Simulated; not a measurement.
**Offsets and T(E) for NaMgF3/KMgF3**

Aim: the band alignment of NaMgF3/KMgF3 and what a thin layer of the second crystal passes. The lead is NaMgF3 perovskite(001) and the layer set into it KMgF3 perovskite(001), on a common net of side 3.93 Å (+0.0 % and -3.0 % against typed lattice constants near PBE's). Layer spacings come from each crystal relaxed along the normal on that net, and the joins take the mean spacing. The first steps treat the bulk crystals alone. r2SCAN has lattice constants of its own, so the true strain differs.

Calculated with an electronic-structure code; r2SCAN DFT, plane waves, PAW files, in the first sound run; inputs show where later runs differ.

The structure was built from a prototype and need not be the compound's stable phase.

### 1. Set-up

It takes space group Pm-3m (No. 221, cubic). The conventional cell has a = 3.930 Å, b = 3.930 Å, c = 3.930 Å, α = 90.00°, β = 90.00°, γ = 90.00°. Nearest to F lie 2 Mg at 1.97 Å and 4 Na at 2.78 Å. Na has 12 F at 2.78 Å nearest. Nearest to Mg lie 6 F at 1.97 Å. Farther neighbours and most contacts between anions are not listed.

### 2. Relaxing along the normal, strain 0, crystal NaMgF3 perovskite(001)

The crystal is held to the common net and relaxed along the normal.

input.yaml reads:

```yaml
crystal:
  lattice:
    - [3.93, 0.0, 0.0]
    - [0.0, 3.93, 0.0]
    - [0.0, 0.0, 3.93]
  atoms:
    - { symbol: F, position: [0.5, 0.5, 0.0] }
    - { symbol: Na, position: [0.0, 0.0, 0.0] }
    - { symbol: F, position: [0.5, 0.0, 0.5] }
    - { symbol: F, position: [0.0, 0.5, 0.5] }
    - { symbol: Mg, position: [0.5, 0.5, 0.5] }
kpoints:
  mp_grid: { grid: [6, 6, 6] }
scf:
  occupations: { method: fixed }
  max_iter: 120
hamiltonian:
  xc: r2scan
output: {}
relax:
  f_tol: 0.01
  max_steps: 40
  cell: { fix: [a, b, angles] }
```

On the command line:

```console
$ dft run input.yaml --threads 4 --pin off --max-ram 20480MiB --backend cpu --events-out ev --progress --plain --runs-dir out
```

Numbers of over 12 decimals in the logs are rounded to 6 here.

The log of the run:

```text
Warning: crystal.symmetry: narrowed to the stabiliser of the fixed cell quantities (relax.cell.fix) — unitary ops 48 → 16. The narrowing is safe, since a smaller group never makes results wrong: the run goes on under it, on as many k-points as the starting group would need, or more. Excluded: 32 operations that would move a fixed cell quantity at a test strain (relax.cell.fix fixes a, b, alpha, beta, gamma). The cell can leave their symmetry as it relaxes.
Engine: dft, aarch64-unknown-linux-gnu
Pseudopotentials: kind: paw
Pseudopotential: F, paw, valence charge 7, recommended cutoff 500 eV (meta_gga), F.paw
Pseudopotential: Na, paw, valence charge 9, recommended cutoff 500 eV (meta_gga), Na.paw
Pseudopotential: Mg, paw, valence charge 10, recommended cutoff 500 eV (meta_gga), Mg.paw
Functional definition: r2SCAN
  parameter k0 = 0.174
  parameter k1 = 0.065
  parameter a1 = 4.9479
  exchange = r2scan_x(k0 = k0, k1 = k1, a1 = a1)
  correlation = r2scan_c
Crystal: 5 atoms, lattice volume = 60.698 Å³
Basis set: ecut = 500 eV, 1551 PW (Γ), exchange–correlation on 120×120×120 points (64 copies of the dense FFT grid, shifted against one another)
Bands: 25, of which v1, the nominal top of the filled ones, is band 20 counted from 1 (19 counted from 0)
Symmetry: 16 space group operations
k-points: 40 of 216
Non-local potential: F, projectors of the file, l = 0: 2, l = 1: 2, l = 2: 1
Non-local potential: Na, projectors of the file, l = 0: 3, l = 1: 2, l = 2: 1
Non-local potential: Mg, projectors of the file, l = 0: 3, l = 1: 2, l = 2: 1
PAW form: soft (Blöchl's): semilocal exchange-correlation on the pseudo side does not see the compensation charge
PAW frozen core: F, regenerated for the run's functional (the file was generated under x = pbe(κ = 0.804, μ = 0.219515), c = pbe(β = 0.066725))
PAW frozen core: Na, regenerated for the run's functional (the file was generated under x = pbe(κ = 0.804, μ = 0.219515), c = pbe(β = 0.066725))
PAW frozen core: Mg, regenerated for the run's functional (the file was generated under x = pbe(κ = 0.804, μ = 0.219515), c = pbe(β = 0.066725))
PAW one-centre angular grid: F, 302 points (default); XC on 160 Gauss nodes
PAW one-centre angular grid: Na, 302 points (default); XC on 339 of its mesh's 2595 points in the sphere
PAW one-centre angular grid: Mg, 302 points (default); XC on 224 Gauss nodes
Initial density: superposition of atomic densities (neutral atoms: chi_scale 0, normalization atom), corrected by the library's trained network
Initial wavefunctions: pseudopotential atomic-orbital guess
Functional: x = r2scan, c = r2scan; τ floored in thin density (d = 2e-4 eV/Å³)
SCF iter   1: F=—  HF=-5852.787905 eV  |F-HF|=—  |Δ(HF+E_count)|=         —  Δρ=9.03e-3  dr2=3.25e-2  dr2_τ=9.73e-2  ethr=1.77e-3  ⟨swp⟩=4.9  Hψ=4116  notcnv=0  defer=108
preconditioner: auto → Resta (q_TF=auto, 2.545 Å⁻¹)  ε∞=2.3  [insulator: Δε(μ)=7.095 eV  Ē_g=22.807 eV  n_scr=18 (ndim 8)  ℏωp=26.1 eV  f_vac=0.128  ε∞_Penn≈2.3]
SCF iter   2: F=—  HF=-5852.884658 eV  |F-HF|=—  |Δ(HF+E_count)|=   9.68e-2  Δρ=3.74e-3  dr2=3.54e-3  dr2_τ=8.65e-4  ethr=8.11e-5  ⟨swp⟩=3.0  Hψ=2243  notcnv=0  defer=110
SCF iter   3: F=—  HF=-5852.884851 eV  |F-HF|=—  |Δ(HF+E_count)|=   1.93e-4  Δρ=1.21e-3  dr2=5.47e-4  dr2_τ=7.43e-5  ethr=8.84e-6  ⟨swp⟩=2.2  Hψ=1578  notcnv=0  defer=70
automatic band count: iteration 3 solves 24 bands in place of 25: the levels show a gap, and the empty bands left out lie too high to hold charge; the band table lists the bands solved (type scf.n_extra_bands for more)
SCF iter   4: F=—  HF=-5852.884804 eV  |F-HF|=—  |Δ(HF+E_count)|=   4.70e-5  Δρ=3.51e-4  dr2=2.69e-5  dr2_τ=5.71e-6  ethr=1.37e-6  ⟨swp⟩=2.0  Hψ=1444  notcnv=0  defer=70
SCF iter   5: F=—  HF=-5852.884809 eV  |F-HF|=—  |Δ(HF+E_count)|=   5.38e-6  Δρ=5.45e-5  dr2=8.28e-7  dr2_τ=3.18e-7  ethr=6.72e-8  ⟨swp⟩=2.0  Hψ=1447  notcnv=0  defer=3
SCF iter   6: F=-5852.884810 eV  HF=-5852.884810 eV  |F-HF|=9.17e-9  |Δ(HF+E_count)|=   9.96e-7  Δρ=9.05e-6  dr2=1.74e-8  dr2_τ=4.09e-9  ethr=2.50e-10  ⟨swp⟩=4.1  Hψ=3379  notcnv=0
SCF 1 converged in 6 iterations: F = -5852.884810 eV  dr2 = 1.74e-8
  greatest PAW one-centre occupation: 1.000 electrons in one spin orbital (limit 2), on the Na atom at site 1 (counted from 0), in its partial waves of l = 0
relax step   1: F+E_penalty+E_count = -5852.88481001 eV  Δ(F+E_penalty+E_count) = +0.000e0 eV  max|allowed force component| = 2.051e-29 eV/Å  Δτ_max = 0.0000 Å  P = -2.414 GPa  Ω = 60.698 Å³  fix = [a, b, alpha, beta, gamma]  reactions: a -2.414, b -2.414 GPa  (6 SCF iters, dr2 threshold 1.00e-7 eV, accepted)
Crystal: 5 atoms, lattice volume = 60.431 Å³
Basis set: ecut = 500 eV, 1543 PW (Γ), exchange–correlation on 120×120×120 points (64 copies of the dense FFT grid, shifted against one another)
Initial density: handed on by an earlier stage of this run
Initial wavefunctions: those handed on with the density
iter 1 solved again at ethr=2.77e-7 eV; its pass at ethr=3.10e-3 eV (dr2=1.11e-4 eV) is discarded
SCF iter   1: F=—  HF=-5852.887646 eV  |F-HF|=—  |Δ(HF+E_count)|=         —  Δρ=4.87e-4  dr2=1.10e-4  dr2_τ=7.22e-4  ethr=2.77e-7  ⟨swp⟩=3.0  Hψ=4505  notcnv=0  defer=75
automatic band count: iteration 1 solves 24 bands in place of 25: the levels show a gap, and the empty bands left out lie too high to hold charge; the band table lists the bands solved (type scf.n_extra_bands for more)
preconditioner: auto → Resta (q_TF=auto, 2.547 Å⁻¹)  ε∞=2.4  [insulator: Δε(μ)=6.934 eV  Ē_g=21.957 eV  n_scr=18 (ndim 8)  ℏωp=26.2 eV  f_vac=0.134  ε∞_Penn≈2.4]
SCF iter   2: F=—  HF=-5852.888501 eV  |F-HF|=—  |Δ(HF+E_count)|=   8.55e-4  Δρ=2.42e-4  dr2=2.87e-5  dr2_τ=2.40e-6  ethr=2.75e-7  ⟨swp⟩=2.0  Hψ=1809  notcnv=0  defer=71
SCF iter   3: F=—  HF=-5852.888501 eV  |F-HF|=—  |Δ(HF+E_count)|=   8.24e-7  Δρ=1.07e-4  dr2=4.78e-6  dr2_τ=4.43e-7  ethr=7.18e-8  ⟨swp⟩=2.4  Hψ=1756  notcnv=0  defer=71
SCF iter   4: F=-5852.888501 eV  HF=-5852.888501 eV  |F-HF|=1.63e-7  |Δ(HF+E_count)|=   1.73e-8  Δρ=2.55e-5  dr2=2.18e-7  dr2_τ=3.49e-8  ethr=1.25e-9  ⟨swp⟩=3.1  Hψ=4161  notcnv=0
SCF 2 converged in 4 iterations: F = -5852.888501 eV  dr2 = 2.18e-7
relax step   2: F+E_penalty+E_count = -5852.88850082 eV  Δ(F+E_penalty+E_count) = -3.691e-3 eV  max|allowed force component| = 2.087e-29 eV/Å  Δτ_max = 0.0000 Å  P = -2.110 GPa  Ω = 60.431 Å³  energy of the carried Pulay correction = +1.979e-4 eV  fix = [a, b, alpha, beta, gamma]  reactions: a -2.280, b -2.280 GPa  (4 SCF iters, dr2 threshold 5.00e-7 eV, accepted)
Crystal: 5 atoms, lattice volume = 59.695 Å³
Basis set: ecut = 500 eV, 1519 PW (Γ), exchange–correlation on 120×120×120 points (64 copies of the dense FFT grid, shifted against one another)
iter 1 solved again at ethr=2.21e-6 eV; its pass at ethr=3.10e-3 eV (dr2=8.85e-4 eV) is discarded
SCF iter   1: F=—  HF=-5852.887086 eV  |F-HF|=—  |Δ(HF+E_count)|=         —  Δρ=1.37e-3  dr2=8.68e-4  dr2_τ=5.61e-3  ethr=2.21e-6  ⟨swp⟩=2.0  Hψ=5175  notcnv=0  defer=73
automatic band count: iteration 1 solves 24 bands in place of 25: the levels show a gap, and the empty bands left out lie too high to hold charge; the band table lists the bands solved (type scf.n_extra_bands for more)
preconditioner: auto → Resta (q_TF=auto, 2.552 Å⁻¹)  ε∞=2.4  [insulator: Δε(μ)=7.004 eV  Ē_g=22.090 eV  n_scr=18 (ndim 8)  ℏωp=26.3 eV  f_vac=0.130  ε∞_Penn≈2.4]
SCF iter   2: F=—  HF=-5852.892827 eV  |F-HF|=—  |Δ(HF+E_count)|=   5.74e-3  Δρ=6.78e-4  dr2=2.25e-4  dr2_τ=1.88e-5  ethr=2.17e-6  ⟨swp⟩=3.0  Hψ=1894  notcnv=0  defer=76
SCF iter   3: F=—  HF=-5852.892821 eV  |F-HF|=—  |Δ(HF+E_count)|=   5.86e-6  Δρ=2.99e-4  dr2=3.68e-5  dr2_τ=3.29e-6  ethr=5.61e-7  ⟨swp⟩=2.0  Hψ=1724  notcnv=0  defer=76
SCF iter   4: F=—  HF=-5852.892822 eV  |F-HF|=—  |Δ(HF+E_count)|=   9.46e-7  Δρ=7.12e-5  dr2=1.68e-6  dr2_τ=2.83e-7  ethr=9.21e-8  ⟨swp⟩=2.0  Hψ=1523  notcnv=0  defer=76
SCF iter   5: F=-5852.892824 eV  HF=-5852.892824 eV  |F-HF|=7.94e-8  |Δ(HF+E_count)|=   1.39e-6  Δρ=2.25e-5  dr2=1.58e-7  dr2_τ=2.95e-8  ethr=1.25e-9  ⟨swp⟩=4.1  Hψ=3481  notcnv=0
SCF 3 converged in 5 iterations: F = -5852.892824 eV  dr2 = 1.58e-7
relax step   3: F+E_penalty+E_count = -5852.89282366 eV  Δ(F+E_penalty+E_count) = -4.323e-3 eV  max|allowed force component| = 3.451e-29 eV/Å  Δτ_max = 0.0000 Å  P = -1.206 GPa  Ω = 59.695 Å³  energy of the carried Pulay correction = +7.506e-4 eV  fix = [a, b, alpha, beta, gamma]  reactions: a -1.895, b -1.895 GPa  (5 SCF iters, dr2 threshold 5.00e-7 eV, accepted)
[...]
relax step   4: F+E_penalty+E_count = -5852.89281119 eV  Δ(F+E_penalty+E_count) = +1.247e-5 eV  max|allowed force component| = 3.447e-29 eV/Å  Δτ_max = 0.0000 Å  P = -1.283 GPa  Ω = 59.756 Å³  energy of the carried Pulay correction = +7.047e-4 eV  fix = [a, b, alpha, beta, gamma]  reactions: a -1.927, b -1.927 GPa  (4 SCF iters, dr2 threshold 7.49e-8 eV, accepted)
Initial wavefunctions: pseudopotential atomic-orbital guess (no wavefunctions were taken with the density)
iter 1 solved again at ethr=5.74e-9 eV; its pass at ethr=3.10e-3 eV (dr2=2.30e-6 eV) is discarded
SCF iter   1: F=—  HF=-5852.892033 eV  |F-HF|=—  |Δ(HF+E_count)|=         —  Δρ=8.18e-5  dr2=4.07e-7  dr2_τ=1.90e-6  ethr=5.74e-9  ⟨swp⟩=3.5  Hψ=7067  notcnv=0  defer=115
preconditioner: auto → Resta (q_TF=auto, 2.552 Å⁻¹)  ε∞=2.3  [insulator: Δε(μ)=6.975 eV  Ē_g=22.684 eV  n_scr=18 (ndim 8)  ℏωp=26.3 eV  f_vac=0.132  ε∞_Penn≈2.3]
SCF iter   2: F=—  HF=-5852.892034 eV  |F-HF|=—  |Δ(HF+E_count)|=   9.57e-7  Δρ=4.09e-5  dr2=1.15e-7  dr2_τ=2.19e-7  ethr=1.02e-9  ⟨swp⟩=2.0  Hψ=1499  notcnv=0  defer=115
SCF iter   3: F=—  HF=-5852.892034 eV  |F-HF|=—  |Δ(HF+E_count)|=   3.13e-7  Δρ=9.45e-6  dr2=1.66e-8  dr2_τ=7.12e-9  ethr=2.87e-10  ⟨swp⟩=2.0  Hψ=1540  notcnv=0  defer=115
SCF iter   4: F=—  HF=-5852.892034 eV  |F-HF|=—  |Δ(HF+E_count)|=   3.14e-9  Δρ=1.12e-6  dr2=2.76e-10  dr2_τ=5.47e-11  ethr=4.14e-11  ⟨swp⟩=2.0  Hψ=1552  notcnv=0  defer=115
SCF iter   5: F=-5852.892034 eV  HF=-5852.892034 eV  |F-HF|=2.09e-11  |Δ(HF+E_count)|=  3.35e-10  Δρ=3.32e-7  dr2=3.79e-11  dr2_τ=4.50e-12  ethr=1.00e-12  ⟨swp⟩=4.9  Hψ=3799  notcnv=0
SCF 5 converged in 5 iterations: F = -5852.892034 eV  dr2 = 3.79e-11
relax step   5: F+E_penalty+E_count = -5852.89203425 eV  Δ(F+E_penalty+E_count) = +7.769e-4 eV  max|allowed force component| = 3.025e-29 eV/Å  Δτ_max = 0.0000 Å  P = -1.270 GPa  Ω = 59.756 Å³  fix = [a, b, alpha, beta, gamma]  reactions: a -1.919, b -1.919 GPa  stress off target by 2.73e-2 GPa on what of the cell is left free  SCF on the basis re-selected at this cell (its energy is not comparable with the rows above)  (5 SCF iters)
basis re-selected at this cell: Δ(F+E_penalty+E_count) = +7.769e-4 eV, ΔP = +0.013 GPa vs the last step (what re-selecting the basis moved, of the pressure what is left beyond the Pulay correction that the steps carried, after the strain that the cell walked since its last selection, with what the two solves' SCF thresholds leave and, on support functions, any second-order correction that the steps lacked; it is no m [...]
SCF converged after 5 iterations
Free energy (F): -5852.892034 eV
Harris-Foulkes:  -5852.892034 eV  (|F-HF|=2.09e-11)
Internal energy: -5852.892034 eV  (E = F + TS)
E sigma→0 (E₀):  -5852.892034 eV
Fermi energy:    1.172513 eV
--- Per-component energies (eV) ---
  E_band       = -702.713419
  E_kinetic    = 826.596144
  E_local      = -4472.093539  (includes V_loc(G=0)·N_el)
  E_nonlocal   = 429.377825
  E_hartree    = 1616.055241
  E_xc         = -304.836684
  E_vxc        = -448.678446  (∫ρ·V_xc dr)
  E_paw        = -1173.214610  (= ΣΔE_a)
  E_vpaw       = -304.188962  (= ΣTr[D̂ρ^β])
  E_aug_tail   = 0.003131  (compensation charges beyond the density's cutoff)
  E_vtau       = 34.159683  (kinetic-family band-sum trace: ∫τ·v_τ [+ j·A + Jᵃ·Aᵃ] dr)
  E_ewald      = -2774.632893
  E_core_change = -0.146650  (= ΣΔE_core)
  E_smearing   = -0.000000  (= −TS)
  E_closure    = -0.000000  (closes the sum)
  Σ components = -5852.892034   (vs F -5852.892034, Δ=0.00e0)
--- Forces (eV/Å), atoms counted from 1 ---
  atom   1  F      0.00000000     0.00000000     0.00000000
  atom   2  Na     0.00000000     0.00000000     0.00000000
  atom   3  F      0.00000000    -0.00000000     0.00000000
  atom   4  F      0.00000000     0.00000000     0.00000000
  atom   5  Mg     0.00000000    -0.00000000     0.00000000
  max |Σ_I F_I| component: 1.33e-28 eV/Å
--- Stress (GPa, compression-positive) ---
       -1.919341       0.000000       0.000000
        0.000000      -1.919341       0.000000
        0.000000       0.000000       0.027266
  P = ⅓ Tr σ = -1.2705 GPa (-12.705 kbar)
--- Relaxed structure (4 steps of the walk, 4 accepted, 1 SCFs on fresh bases) ---
  F+E_penalty+E_count = -5852.89203425 eV   max|allowed force component| = 3.025e-29 eV/Å   (the final SCF, on the basis selected at the relaxed cell)
  cell:  # Å, volume = 59.7560 Å³
    - [3.93, 0.0, 0.0]
    - [0.0, 3.93, 0.0]
    - [0.0, 0.0, 3.868982]
  atoms:
    - { symbol: F, position: [0.5, 0.5, 0.0] }
    - { symbol: Na, position: [0, 0, 0.0] }
    - { symbol: F, position: [0.5, 0, 0.500000] }
    - { symbol: F, position: [0, 0.5, 0.500000] }
    - { symbol: Mg, position: [0.5, 0.5, 0.500000] }
```

Wall time 10 s (4 threads of Arm Neoverse V1, shared host); peak memory 0.51 GiB.

Relaxation path:

| step | energy less that of the first step (eV) | largest force component (eV/Å) | pressure (GPa) | volume (Å³) |
| --- | --- | --- | --- | --- |
| 1 | 0.0000 | 0.0000 | -2.41 | 60.70 |
| 2 | -0.0037 | 0.0000 | -2.11 | 60.43 |
| 3 | -0.0080 | 0.0000 | -1.21 | 59.70 |
| 4 | -0.0080 | 0.0000 | -1.28 | 59.76 |
| 5* | -0.0072 | 0.0000 | -1.27 | 59.76 |

Relaxation steps marked * repeat the geometry before them on a plane-wave basis chosen anew for their cell, so energy and pressure can jump there.

| cell as run | before | after | change |
| --- | --- | --- | --- |
| a (Å) | 3.930 | 3.930 | +0.0 % |
| b (Å) | 3.930 | 3.930 | +0.0 % |
| c (Å) | 3.930 | 3.869 | -1.6 % |
| volume (Å³/atom) | 12.14 | 11.95 | -1.6 % |

The relaxed structure:

```xyz
5
Lattice="3.9300 0.0000 0.0000 0.0000 3.9300 0.0000 0.0000 0.0000 3.8690" Properties=species:S:1:pos:R:3 pbc="T T T"
F     1.9650    1.9650    0.0000
Na    0.0000    0.0000    0.0000
F     1.9650    0.0000    1.9345
F     0.0000    1.9650    1.9345
Mg    1.9650    1.9650    1.9345
```

This step gave:

- free energy: -5852.8920 eV
- Fermi energy: 1.173 eV
- pressure: -1.270 GPa

The cell shrank by 1.6 % in volume.

### 3. The bulk crystal and its band edges, strain 0, crystal NaMgF3 perovskite(001)

The band edges of this cell are searched, off the mesh as well.

input.yaml, as its differences from that of step 2:

```diff
@@ -4,3 +4,3 @@
     - [0.0, 3.93, 0.0]
-    - [0.0, 0.0, 3.93]
+    - [0.0, 0.0, 3.8689823826]
   atoms:
@@ -13,2 +13,3 @@
   mp_grid: { grid: [6, 6, 6] }
+  band_path: { path: [VBM, CBM], npoints: 24 }
 scf:
@@ -18,6 +19,7 @@
   xc: r2scan
-output: {}
-relax:
-  f_tol: 0.01
-  max_steps: 40
-  cell: { fix: [a, b, angles] }
+output:
+  eigenvalues: true
+checkpoint:
+  write: NaMgF3.run
+  compress: false
+  write_wavefunctions: false
```

The log of the run:

```text
[...]
Crystal: 5 atoms, lattice volume = 59.756 Å³
Basis set: ecut = 500 eV, 1519 PW (Γ), exchange–correlation on 120×120×120 points (64 copies of the dense FFT grid, shifted against one another)
Bands: 25, of which v1, the nominal top of the filled ones, is band 20 counted from 1 (19 counted from 0)
Symmetry: 16 space group operations
[...]
k-points: 40 of 216
[...]
SCF iter   1: F=—  HF=-5852.793636 eV  |F-HF|=—  |Δ(HF+E_count)|=         —  Δρ=9.03e-3  dr2=3.16e-2  dr2_τ=9.95e-2  ethr=1.77e-3  ⟨swp⟩=4.9  Hψ=4152  notcnv=0  defer=107
[...]
SCF iter   6: F=-5852.892034 eV  HF=-5852.892034 eV  |F-HF|=5.67e-8  |Δ(HF+E_count)|=   9.65e-7  Δρ=1.82e-5  dr2=9.63e-8  dr2_τ=1.27e-8  ethr=2.50e-10  ⟨swp⟩=8.0  Hψ=3965  notcnv=0
SCF 1 converged in 6 iterations: F = -5852.892034 eV  dr2 = 9.63e-8
[...]
NSCF: frozen V_eff on 40 k-points
[...]
SCF converged after 6 iterations
Free energy (F): -5852.892034 eV
[...]
Internal energy: -5852.892034 eV  (E = F + TS)
E sigma→0 (E₀):  -5852.892034 eV
Fermi energy:    1.172440 eV
[...]
--- Band table (eV; the first three rows and the last of 40) ---
  k-point 0: bands = [... 16 lower, 0.5099, 0.7159, 0.7243, 0.7243, 8.1477, 15.6597, 15.6837, 16.1734, ... 1 higher]
  k-point 1: bands = [... 16 lower, 0.4404, 0.4543, 0.6813, 0.6813, 8.6189, 14.8020, 16.0377, 16.3839, ... 1 higher]
  k-point 2: bands = [... 16 lower, 0.1964, 0.3455, 0.6425, 0.6425, 9.8194, 13.1652, 16.8450, 17.1532, ... 1 higher]
  k-point 39: bands = [... 16 lower, 0.0160, 1.1542, 1.1724, 1.1724, 12.7123, 15.3088, 15.3088, 15.3659, ... 1 higher]
```

Wall time 6.7 s (4 threads); peak memory 0.46 GiB; 22 s of CPU time.

Numbers from this step:

| Item | Value |
| --- | --- |
| Fermi energy | 1.172 eV |
| gap on the k-mesh | 6.975 eV |
| gap on path | 6.975 eV, by band count; negative where bands overlap |
| edge places on path | 0, 1.392 1/A along the path |

Electronic bands along the path, in eV, zero at the Fermi level (highest filled level under fixed occupations); v1 is the highest filled band, c1 the lowest empty one:

| point | v4 | v3 | v2 | v1 | c1 |
| --- | --- | --- | --- | --- | --- |
| VBM | -1.16 | -0.02 | 0.00 | 0.00 | 11.54 |
| halfway | -1.37 | -0.40 | -0.39 | -0.35 | 9.48 |
| CBM | -0.66 | -0.46 | -0.45 | -0.45 | 6.98 |

The searched edges give 6.98 eV, as on the mesh.

(Part 1 of 6 ends here.)

[Logs are printed without paths, hosts, clocks, repeated set-up lines and the standing remarks that a program may print on its own settings, such as how far it seeks lower states.]

[Hosts, paths, dates, database ids (printed as entryN), source tags and the programs' standing remarks are cut or masked in the printed files.]
